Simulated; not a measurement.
# Electron–phonon scattering in La2Sb (I4/mmm)

The plan: relax La2Sb (I4/mmm), check its phonons, and, if the lattice is stable, compute its Eliashberg function and ρ(T).

Main program and level: unnamed code; DFT PBEsol, scalar-relativistic, plane waves, PAW; PAW set soft_1.

## 1. Set-up

Symmetry: I4/mmm, No. 139, tetragonal system. The conventional cell has a = 4.629 Å, b = 4.629 Å, c = 18.098 Å, α = 90.00°, β = 90.00°, γ = 90.00°. Nearest to La lie 4 La at 3.27 Å and 4 Sb at 3.40 Å. Nearest to La lie 5 Sb at 3.30 to 3.36 Å. Nearest to Sb lie 9 La at 3.30 to 3.40 Å. Farther neighbours are not listed.

## 2. Relaxation

The structure is brought to rest under this functional.

input.yaml

```yaml
crystal:
  lattice:
    - [-2.3145, 2.3145, 9.049]
    - [2.3145, -2.3145, 9.049]
    - [2.3145, 2.3145, -9.049]
  atoms:
    - { symbol: La, position: [0.5, 0.0, 0.5] }
    - { symbol: La, position: [0.0, 0.5, 0.5] }
    - { symbol: La, position: [0.3203, 0.3203, 0.0] }
    - { symbol: La, position: [0.6797, 0.6797, 0.0] }
    - { symbol: Sb, position: [0.1377, 0.1377, 0.0] }
    - { symbol: Sb, position: [0.8623, 0.8623, 0.0] }
kpoints:
  mp_grid: { grid: [8, 8, 8] }
hamiltonian:
  xc: pbesol
  pseudopotentials: { kind: paw, paw: { folder: soft_1 }, xc_functional: pbe }
scf:
  occupations: { method: gaussian, width: 0.1 }
output:
  forces: true
  stress: true
  eigenvalues: true
relax:
  adjacent_minimum: "off"
  f_tol: 0.005
  max_steps: 80
  cell: { stress_tol: 0.05 }
```

Run with:

```console
> dft run input.yaml --threads 8 --pin off --max-ram 20480MiB --backend cpu --events-out ev --progress --plain --runs-dir out
```

Numbers of over 12 decimals in the logs are rounded to 6 here.

What it wrote:

```text
basis.fft_grid_basis auto: the FFT boxes are laid along the combinations [[1, 0, 1], [0, 1, 1], [0, 0, 1]] of the cell's own vectors, 4.629, 4.629 and 9.623 Å long. The dense box has 32×32×72 points. Along the cell's own vectors, as sized, it would have 72×72×72, 5.06 times as many. Of the 16 symmetry operations that the crystal satisfies within crystal.symmetry.tolerance (time reversal apart; of a slab, those that k [...]
Engine: dft, aarch64-unknown-linux-gnu
Pseudopotentials: kind: paw
Pseudopotential: La, paw, valence charge 11, recommended cutoff 420 eV (normal), soft_1/La.paw
Pseudopotential: Sb, paw, valence charge 15, recommended cutoff 420 eV (normal), soft_1/Sb.paw
Functional definition: PBEsol
  exchange = pbesol_x
  correlation = pbesol_c
Crystal: 6 atoms, lattice volume = 193.899 Å³
Basis set: ecut = 420 eV, 3775 PW (Γ), FFT grids on a1+a3, a2+a3, a3, exchange–correlation on 64×64×144 points (8 copies of the dense FFT grid, shifted against one another)
Bands: 45, of which v1, the nominal top of the filled ones, is band 37 counted from 1 (36 counted from 0)
Symmetry: 16 space group operations
Space group: I4/mmm (ITA 139), of the structure as read, at distance tolerance 5.8e-5 Å
k-points: 59 of 512
Non-local potential: La, projectors of the file, l = 0: 3, l = 1: 2, l = 2: 2, l = 3: 3
Non-local potential: Sb, projectors of the file, l = 0: 2, l = 1: 2, l = 2: 2, l = 3: 1
PAW form: soft (Blöchl's): semilocal exchange-correlation on the pseudo side does not see the compensation charge
PAW frozen core: La, regenerated for the run's functional, and the local potential with it (the file was generated under x = pbe(κ = 0.804, μ = 0.219515), c = pbe(β = 0.066725))
PAW frozen core: Sb, regenerated for the run's functional, and the local potential with it (the file was generated under x = pbe(κ = 0.804, μ = 0.219515), c = pbe(β = 0.066725))
PAW one-centre angular grid: La, 590 points (default); XC on 64 Gauss nodes
PAW one-centre angular grid: Sb, 590 points (default); XC on 64 Gauss nodes
Initial density: superposition of atomic densities (chi_scale 0.1, normalization cell, long waves kept (reshape's long-wave potential 0.14 eV rms))
Initial wavefunctions: pseudopotential atomic-orbital guess
Functional: x = pbesol(κ = 0.804, μ = 0.123457), c = pbesol(β = 0.046)
SCF iter   1: F=—  HF=-37476.239510 eV  |F-HF|=—  |Δ(HF+E_count)|=         —  Δρ=6.98e-2  dr2=9.85e1  ethr=3.10e-3  ⟨swp⟩=6.1  Hψ=12156  notcnv=0
preconditioner: auto → Kerker (q_TF=auto, 2.324 Å⁻¹)  [metal: Δε(μ)=0.016 eV  Ē_g=2.959 eV  σ=0.100 eV  W_gap=0.09  n_scr=42 (ndim 8)  ℏωp=12.5 eV  f_vac=0.000  D(μ)=7.79/eV (n_scr^D=50)]
SCF iter   2: F=—  HF=-37470.007134 eV  |F-HF|=—  |Δ(HF+E_count)|=    6.23e0  Δρ=3.40e-2  dr2=2.51e1  ethr=3.10e-3  ⟨swp⟩=7.6  Hψ=8606  notcnv=0  defer=88
SCF iter   3: F=—  HF=-37467.927076 eV  |F-HF|=—  |Δ(HF+E_count)|=    2.08e0  Δρ=1.37e-2  dr2=5.60e-1  ethr=3.10e-3  ⟨swp⟩=11.5  Hψ=10064  notcnv=0  defer=148
SCF iter   4: F=—  HF=-37467.790942 eV  |F-HF|=—  |Δ(HF+E_count)|=   1.36e-1  Δρ=5.07e-3  dr2=8.16e-2  ethr=7.56e-4  ⟨swp⟩=7.1  Hψ=5312  notcnv=0  defer=163
SCF iter   5: F=—  HF=-37467.768159 eV  |F-HF|=—  |Δ(HF+E_count)|=   2.28e-2  Δρ=9.17e-4  dr2=5.17e-3  ethr=1.10e-4  ⟨swp⟩=6.4  Hψ=5962  notcnv=0  defer=140
SCF iter   6: F=—  HF=-37467.767838 eV  |F-HF|=—  |Δ(HF+E_count)|=   3.20e-4  Δρ=3.43e-4  dr2=4.18e-4  ethr=6.99e-6  ⟨swp⟩=4.2  Hψ=5241  notcnv=0  defer=111
SCF iter   7: F=—  HF=-37467.767749 eV  |F-HF|=—  |Δ(HF+E_count)|=   8.98e-5  Δρ=1.27e-4  dr2=1.28e-4  ethr=5.64e-7  ⟨swp⟩=2.5  Hψ=4725  notcnv=0  defer=108
SCF iter   8: F=—  HF=-37467.767735 eV  |F-HF|=—  |Δ(HF+E_count)|=   1.33e-5  Δρ=4.38e-5  dr2=2.41e-5  ethr=1.73e-7  ⟨swp⟩=3.1  Hψ=4583  notcnv=0  defer=104
SCF iter   9: F=—  HF=-37467.767750 eV  |F-HF|=—  |Δ(HF+E_count)|=   1.48e-5  Δρ=1.55e-5  dr2=8.47e-7  ethr=3.25e-8  ⟨swp⟩=1.6  Hψ=2770  notcnv=0  defer=102
SCF iter  10: F=—  HF=-37467.767750 eV  |F-HF|=—  |Δ(HF+E_count)|=   1.32e-7  Δρ=4.86e-6  dr2=4.30e-7  ethr=1.35e-10  ⟨swp⟩=32.4  Hψ=27397  notcnv=0
SCF iter  11: F=-37467.767750 eV  HF=-37467.767750 eV  |F-HF|=4.33e-9  |Δ(HF+E_count)|=   2.55e-8  Δρ=1.24e-6  dr2=5.36e-9  ethr=1.35e-10  ⟨swp⟩=5.9  Hψ=11027  notcnv=0
SCF 1 converged in 11 iterations: F = -37467.767750 eV  dr2 = 5.36e-9
  greatest PAW one-centre occupation: 0.995 electrons in one spin orbital (limit 2), on the Sb atom at site 5 (counted from 0), in its partial waves of l = 2
relax step   1: F+E_penalty+E_count = -37467.76775003 eV  Δ(F+E_penalty+E_count) = +0.000e0 eV  max|allowed force component| = 8.747e-2 eV/Å  Δτ_max = 0.0000 Å  P = -1.585 GPa  Ω = 193.899 Å³  (11 SCF iters, dr2 threshold 1.00e-7 eV, accepted)
Crystal: 6 atoms, lattice volume = 185.415 Å³
Basis set: ecut = 420 eV, 3621 PW (Γ), FFT grids on a1+a3, a2+a3, a3, exchange–correlation on 64×64×144 points (8 copies of the dense FFT grid, shifted against one another)
Initial density: handed on by an earlier stage of this run
Initial wavefunctions: those handed on with the density
iter 1 solved again at ethr=6.69e-4 eV; its pass at ethr=3.10e-3 eV (dr2=4.95e-1 eV) is discarded
SCF iter   1: F=—  HF=-37467.820580 eV  |F-HF|=—  |Δ(HF+E_count)|=         —  Δρ=4.52e-3  dr2=5.02e-1  ethr=6.69e-4  ⟨swp⟩=1.3  Hψ=18074  notcnv=0
preconditioner: auto → Kerker (q_TF=auto, 2.341 Å⁻¹)  [metal: Δε(μ)=0.007 eV  Ē_g=11.070 eV  σ=0.100 eV  W_gap=0.04  n_scr=42 (ndim 8)  ℏωp=18.5 eV  f_vac=0.000  D(μ)=9.62/eV (n_scr^D=80)]
SCF iter   2: F=—  HF=-37467.793910 eV  |F-HF|=—  |Δ(HF+E_count)|=   2.67e-2  Δρ=1.54e-3  dr2=1.81e-2  ethr=6.69e-4  ⟨swp⟩=5.0  Hψ=4207  notcnv=0  defer=24
SCF iter   3: F=—  HF=-37467.792017 eV  |F-HF|=—  |Δ(HF+E_count)|=   1.89e-3  Δρ=7.24e-4  dr2=2.55e-3  ethr=2.44e-5  ⟨swp⟩=2.4  Hψ=3868  notcnv=0  defer=40
SCF iter   4: F=—  HF=-37467.791377 eV  |F-HF|=—  |Δ(HF+E_count)|=   6.40e-4  Δρ=1.85e-4  dr2=4.67e-4  ethr=3.44e-6  ⟨swp⟩=2.5  Hψ=4484  notcnv=0  defer=46
SCF iter   5: F=—  HF=-37467.791363 eV  |F-HF|=—  |Δ(HF+E_count)|=   1.36e-5  Δρ=6.13e-5  dr2=4.07e-5  ethr=6.32e-7  ⟨swp⟩=2.0  Hψ=4470  notcnv=0  defer=45
SCF iter   6: F=—  HF=-37467.791360 eV  |F-HF|=—  |Δ(HF+E_count)|=   3.37e-6  Δρ=1.87e-5  dr2=3.22e-6  ethr=5.50e-8  ⟨swp⟩=1.8  Hψ=2992  notcnv=0  defer=46
SCF iter   7: F=-37467.791360 eV  HF=-37467.791360 eV  |F-HF|=1.33e-7  |Δ(HF+E_count)|=   2.47e-7  Δρ=3.99e-6  dr2=1.51e-7  ethr=8.11e-10  ⟨swp⟩=15.7  Hψ=17153  notcnv=0
[...]
Crystal: 6 atoms, lattice volume = 188.329 Å³
Basis set: ecut = 420 eV, 3671 PW (Γ), FFT grids on a1+a3, a2+a3, a3, exchange–correlation on 64×64×144 points (8 copies of the dense FFT grid, shifted against one another)
iter 1 solved again at ethr=6.77e-5 eV; its pass at ethr=3.10e-3 eV (dr2=5.01e-2 eV) is discarded
SCF iter   1: F=—  HF=-37467.802300 eV  |F-HF|=—  |Δ(HF+E_count)|=         —  Δρ=1.42e-3  dr2=5.07e-2  ethr=6.77e-5  ⟨swp⟩=1.2  Hψ=15453  notcnv=0
preconditioner: auto → Kerker (q_TF=auto, 2.335 Å⁻¹)  [metal: Δε(μ)=0.008 eV  Ē_g=11.064 eV  σ=0.100 eV  W_gap=0.04  n_scr=42 (ndim 8)  ℏωp=18.4 eV  f_vac=0.000  D(μ)=9.38/eV (n_scr^D=80)]
SCF iter   2: F=—  HF=-37467.799477 eV  |F-HF|=—  |Δ(HF+E_count)|=   2.82e-3  Δρ=5.41e-4  dr2=2.86e-3  ethr=6.77e-5  ⟨swp⟩=2.7  Hψ=2953  notcnv=0
SCF iter   3: F=—  HF=-37467.799107 eV  |F-HF|=—  |Δ(HF+E_count)|=   3.70e-4  Δρ=2.41e-4  dr2=3.61e-4  ethr=3.87e-6  ⟨swp⟩=2.0  Hψ=4749  notcnv=0
SCF iter   4: F=—  HF=-37467.799053 eV  |F-HF|=—  |Δ(HF+E_count)|=   5.42e-5  Δρ=5.01e-5  dr2=1.66e-5  ethr=4.88e-7  ⟨swp⟩=2.0  Hψ=3210  notcnv=0
SCF iter   5: F=—  HF=-37467.799053 eV  |F-HF|=—  |Δ(HF+E_count)|=   8.62e-7  Δρ=1.93e-5  dr2=1.38e-6  ethr=2.25e-8  ⟨swp⟩=2.4  Hψ=4257  notcnv=0
SCF iter   6: F=-37467.799053 eV  HF=-37467.799053 eV  |F-HF|=2.47e-8  |Δ(HF+E_count)|=   2.31e-7  Δρ=4.64e-6  dr2=5.49e-8  ethr=8.11e-10  ⟨swp⟩=13.7  Hψ=16796  notcnv=0
SCF 3 converged in 6 iterations: F = -37467.799053 eV  dr2 = 5.49e-8
relax step   3: F+E_penalty+E_count = -37467.79905314 eV  Δ(F+E_penalty+E_count) = -7.694e-3 eV  max|allowed force component| = 2.310e-3 eV/Å  Δτ_max = 0.0037 Å  P = -0.039 GPa  Ω = 188.329 Å³  energy of the carried Pulay correction = +2.817e-4 eV  (6 SCF iters, dr2 threshold 6.00e-7 eV, accepted)
[...]
relax step   4: F+E_penalty+E_count = -37467.79905187 eV  Δ(F+E_penalty+E_count) = +1.268e-6 eV  max|allowed force component| = 1.270e-2 eV/Å  Δτ_max = 0.0035 Å  P = -0.018 GPa  Ω = 188.237 Å³  energy of the carried Pulay correction = +2.865e-4 eV  (6 SCF iters, dr2 threshold 7.73e-9 eV, rejected (line search))
[...]
relax step   5: F+E_penalty+E_count = -37467.79909241 eV  Δ(F+E_penalty+E_count) = -3.928e-5 eV  max|allowed force component| = 2.352e-4 eV/Å  Δτ_max = 0.0005 Å  P = -0.003 GPa  Ω = 188.202 Å³  energy of the carried Pulay correction = +2.883e-4 eV  (8 SCF iters, accepted)
Basis set: ecut = 420 eV, 3671 PW (Γ), FFT grids on a1+a3, a2+a3, a3, exchange–correlation on 64×64×128 points (8 copies of the dense FFT grid, shifted against one another)
Initial wavefunctions: pseudopotential atomic-orbital guess (no wavefunctions were taken with the density)
iter 1 solved again at ethr=6.57e-7 eV; its pass at ethr=3.10e-3 eV (dr2=4.86e-4 eV) is discarded
SCF iter   1: F=—  HF=-37467.798696 eV  |F-HF|=—  |Δ(HF+E_count)|=         —  Δρ=1.19e-5  dr2=5.01e-8  ethr=6.57e-7  ⟨swp⟩=4.3  Hψ=21539  notcnv=0
eigensolver tolerance schedule: the retry pair's looser diagonalisation over-reported the residual by 9713.89 of it (diagonalisation noise at an unbounded share of the residual, at the tolerance the schedule requests for it); recorded, not acted on — ethr = c·dr2/N_el stays at c = 1.0e-1
preconditioner: auto → Kerker (q_TF=auto, 2.335 Å⁻¹)  [metal: Δε(μ)=0.002 eV  Ē_g=11.058 eV  σ=0.100 eV  W_gap=0.01  n_scr=42 (ndim 8)  ℏωp=18.4 eV  f_vac=0.000  D(μ)=9.65/eV (n_scr^D=80)]
SCF iter   2: F=—  HF=-37467.798817 eV  |F-HF|=—  |Δ(HF+E_count)|=   1.21e-4  Δρ=6.88e-6  dr2=1.96e-8  ethr=6.76e-11  ⟨swp⟩=3.8  Hψ=7146  notcnv=0
SCF iter   3: F=—  HF=-37467.798817 eV  |F-HF|=—  |Δ(HF+E_count)|=   1.28e-8  Δρ=1.60e-6  dr2=1.07e-8  ethr=2.65e-11  ⟨swp⟩=2.0  Hψ=4735  notcnv=0
SCF iter   4: F=—  HF=-37467.798817 eV  |F-HF|=—  |Δ(HF+E_count)|=   2.84e-9  Δρ=6.53e-7  dr2=5.70e-10  ethr=1.45e-11  ⟨swp⟩=2.0  Hψ=4080  notcnv=0
SCF iter   5: F=-37467.798817 eV  HF=-37467.798817 eV  |F-HF|=2.91e-11  |Δ(HF+E_count)|=  1.53e-10  Δρ=1.32e-7  dr2=2.95e-11  ethr=1.00e-12  ⟨swp⟩=12.2  Hψ=16292  notcnv=0
SCF 6 converged in 5 iterations: F = -37467.798817 eV  dr2 = 2.95e-11
relax step   6: F+E_penalty+E_count = -37467.79881734 eV  Δ(F+E_penalty+E_count) = +2.751e-4 eV  max|allowed force component| = 2.313e-4 eV/Å  Δτ_max = 0.0000 Å  P = -0.004 GPa  Ω = 188.202 Å³  stress off target by 7.04e-3 GPa  SCF on the basis re-selected at this cell (its energy is not comparable with the rows above)  (5 SCF iters)
basis re-selected at this cell: Δ(F+E_penalty+E_count) = +2.751e-4 eV, ΔP = -0.000 GPa vs the last step (what re-selecting the basis moved, of the pressure what is left beyond the Pulay correction that the steps carried, after the strain that the cell walked since its last selection, with what the two solves' SCF thresholds leave and, on support functions, any second-order correction that the steps lacked; it is no measure of the basis error at this ecutwfc). The dense FFT grid was sized anew with the basis: this SCF ran on 32×32×64 points, the steps before it on 32×32×72, so part of this shift can come from that change (see relax.cell in the input reference). [rest of the remark cut]
SCF converged after 5 iterations
Free energy (F): -37467.798817 eV
Harris-Foulkes:  -37467.798817 eV  (|F-HF|=2.91e-11)
Internal energy: -37467.750592 eV  (E = F + TS)
E sigma→0 (E₀):  -37467.774705 eV
Entropy (-TS):   -0.048226 eV (-8.038 meV/atom)
Fermi energy:    11.881767 eV
--- Per-component energies (eV) ---
  E_band       = -405.067013
  E_kinetic    = 1080.686694
  E_local      = -4475.396191  (includes V_loc(G=0)·N_el)
  E_nonlocal   = 1140.967549
  E_hartree    = 1818.022145
  E_xc         = -766.504904
  E_vxc        = -764.394995  (∫ρ·V_xc dr)
  E_paw        = -30257.016051  (= ΣΔE_a)
  E_vpaw       = -1022.974619  (= ΣTr[D̂ρ^β])
  E_aug_tail   = 0.000260  (compensation charges beyond the density's cutoff)
  E_ewald      = -6009.849950
  E_core_change = 1.339855  (= ΣΔE_core)
  E_smearing   = -0.048226  (= −TS)
  E_closure    = 0.000000  (closes the sum)
  Σ components = -37467.798817   (vs F -37467.798817, Δ=0.00e0)
--- Forces (eV/Å), atoms counted from 1 ---
  atom   1  La     0.00000000     0.00000000     0.00000000
  atom   2  La     0.00000000     0.00000000     0.00000000
  atom   3  La     0.00000000     0.00000000    -0.00023130
  atom   4  La     0.00000000     0.00000000     0.00023130
  atom   5  Sb     0.00000000    -0.00000000    -0.00006207
  atom   6  Sb     0.00000000     0.00000000     0.00006207
  max |Σ_I F_I| component: 8.67e-19 eV/Å
--- Stress (GPa, compression-positive) ---
       -0.007039       0.000000       0.000000
        0.000000      -0.007039       0.000000
        0.000000       0.000000       0.002754
  P = ⅓ Tr σ = -0.0038 GPa (-0.038 kbar)
--- Band table (eV; the first three rows and the last of 59) ---
  k-point 0: bands = [... 33 lower, 10.8096, 10.8096, 10.9805, 11.1750, 11.5593, 11.8276, 12.5175, 12.5175, ... 4 higher]
  k-point 1: bands = [... 33 lower, 10.2318, 10.2459, 11.3489, 11.4008, 11.7627, 11.9708, 12.5771, 12.7526, ... 4 higher]
  k-point 2: bands = [... 33 lower, 10.0771, 10.9878, 11.3876, 11.6574, 11.6872, 12.7764, 13.1467, 13.2727, ... 4 higher]
  k-point 58: bands = [... 33 lower, 10.9297, 10.9835, 11.1450, 11.1450, 11.4284, 12.3815, 12.8838, 12.8838, ... 4 higher]
--- Relaxed structure (5 steps of the walk, 4 accepted, 1 SCFs on fresh bases) ---
  F+E_penalty+E_count = -37467.79881734 eV   max|allowed force component| = 2.313e-4 eV/Å   (the final SCF, on the basis selected at the relaxed cell)
  cell:  # Å, volume = 188.2020 Å³
    - [-2.286200, 2.286200, 9.001929]
    - [2.286200, -2.286200, 9.001929]
    - [2.286200, 2.286200, -9.001929]
  atoms:
    - { symbol: La, position: [0.5, 0, 0.5] }
    - { symbol: La, position: [0, 0.5, 0.5] }
    - { symbol: La, position: [0.320727, 0.320727, 0] }
    - { symbol: La, position: [0.679273, 0.679273, 0] }
    - { symbol: Sb, position: [0.137486, 0.137486, 0] }
    - { symbol: Sb, position: [0.862514, 0.862514, 0] }
```

Run time: 40 s. Hardware: 8 threads of Arm Neoverse V1, shared host; peak memory 1.1 GiB.

Step by step:

```
step  energy less that of the first step (eV)  largest force component (eV/Å)  pressure (GPa)  volume (Å³)
   1                                   0.0000                          0.0875           -1.59       193.90
   2                                  -0.0236                          0.0366            0.89       185.42
   3                                  -0.0313                          0.0023           -0.04       188.33
   4                                  -0.0313                          0.0127           -0.02       188.24
   5                                  -0.0313                          0.0002            0.00       188.20
  6*                                  -0.0311                          0.0002            0.00       188.20
```

Relaxation steps marked * repeat the geometry before them on a plane-wave basis chosen anew for their cell, so energy and pressure can jump there. Relaxation step 4 was tried and not accepted.

The run keeps the 16 symmetry operations that it works with, so distortions that break them were not tested.

```
conventional cell, symmetrised  before   after  change
                         a (Å)   4.629   4.572  -1.2 %
                         b (Å)   4.629   4.572  -1.2 %
                         c (Å)  18.098  18.004  -0.5 %
              volume (Å³/atom)   32.32   31.37  -2.9 %
```

Numbers from this step:

```yaml
pressure: -0.003774 GPa
volume_per_atom: 31.37 Å³/atom
metallic_on_mesh: yes
gap_on_the_k_mesh: 0 eV
```

The largest force is now 2.3e-4 eV/Å and the largest stress component 0.0070 GPa.

## 3. Relaxing tightly for phonons

Phonons are second derivatives about the minimum, so the remaining forces must be small: the thresholds are tightened.

input.yaml, the sections that differ from step 2:

```yaml
crystal:
  lattice:
    - [-2.2862002349, 2.2862002349, 9.0019294854]
    - [2.2862002349, -2.2862002349, 9.0019294854]
    - [2.2862002349, 2.2862002349, -9.0019294854]
  atoms:
    - { symbol: La, position: [0.5, 0.0, 0.5] }
    - { symbol: La, position: [0.0, 0.5, 0.5] }
    - { symbol: La, position: [0.3207267346, 0.3207267346, 0.0] }
    - { symbol: La, position: [0.6792732654, 0.6792732654, 0.0] }
    - { symbol: Sb, position: [0.1374855897, 0.1374855897, 0.0] }
    - { symbol: Sb, position: [0.8625144103, 0.8625144103, 0.0] }
scf:
  occupations: { method: methfessel_paxton, width: 0.2 }
relax:
  adjacent_minimum: "off"
  f_tol: 0.001
  max_steps: 60
  cell: { stress_tol: 0.01 }
# kpoints, hamiltonian, output: as in step 2
```

What it wrote:

```text
[the first part of the log is left out]
  E_closure    = -0.000000  (closes the sum)
  Σ components = -37467.781562   (vs F -37467.781562, Δ=0.00e0)
--- Forces (eV/Å), atoms counted from 1 ---
  atom   1  La     0.00000000     0.00000000     0.00000000
  atom   2  La     0.00000000    -0.00000000     0.00000000
  atom   3  La    -0.00000000     0.00000000     0.00011403
  atom   4  La     0.00000000     0.00000000    -0.00011403
  atom   5  Sb    -0.00000000    -0.00000000     0.00003806
[...]
--- Relaxed structure (3 steps of the walk, 3 accepted, 1 SCFs on fresh bases) ---
[...]
cell:  # Å, volume = 188.1029 Å³
    - [-2.285097, 2.285097, 9.005880]
    - [2.285097, -2.285097, 9.005880]
    - [2.285097, 2.285097, -9.005880]
  atoms:
    - { symbol: La, position: [0.5, 0, 0.5] }
    - { symbol: La, position: [0, 0.5, 0.5] }
    - { symbol: La, position: [0.320666, 0.320666, 0] }
    - { symbol: La, position: [0.679334, 0.679334, 0] }
    - { symbol: Sb, position: [0.137481, 0.137481, 0] }
    - { symbol: Sb, position: [0.862519, 0.862519, 0] }
[key lines of the parts left out:]
P = ⅓ Tr σ = -0.0005 GPa (-0.005 kbar)
```

Wall time 27 s (8 threads); peak memory 1.1 GiB; 3.4 min of CPU time.

Little changed from the start: no atom moved by 0.005 Å and no cell edge by 0.1 %.

This step gave:

```
pressure        : -4.91e-4 GPa
volume per atom : 31.35 Å³/atom
```

The largest force is now 1.1e-4 eV/Å and the largest stress component 5.2e-4 GPa, small enough for phonons.

(Continued in part 2 of 4.)

[Logs are printed without paths, hosts, clocks, repeated set-up lines and the standing remarks that a program may print on its own settings, such as how far it seeks lower states.]

[Hosts, paths, dates, database ids (printed as entryN), source tags and the programs' standing remarks are cut or masked in the printed files.]
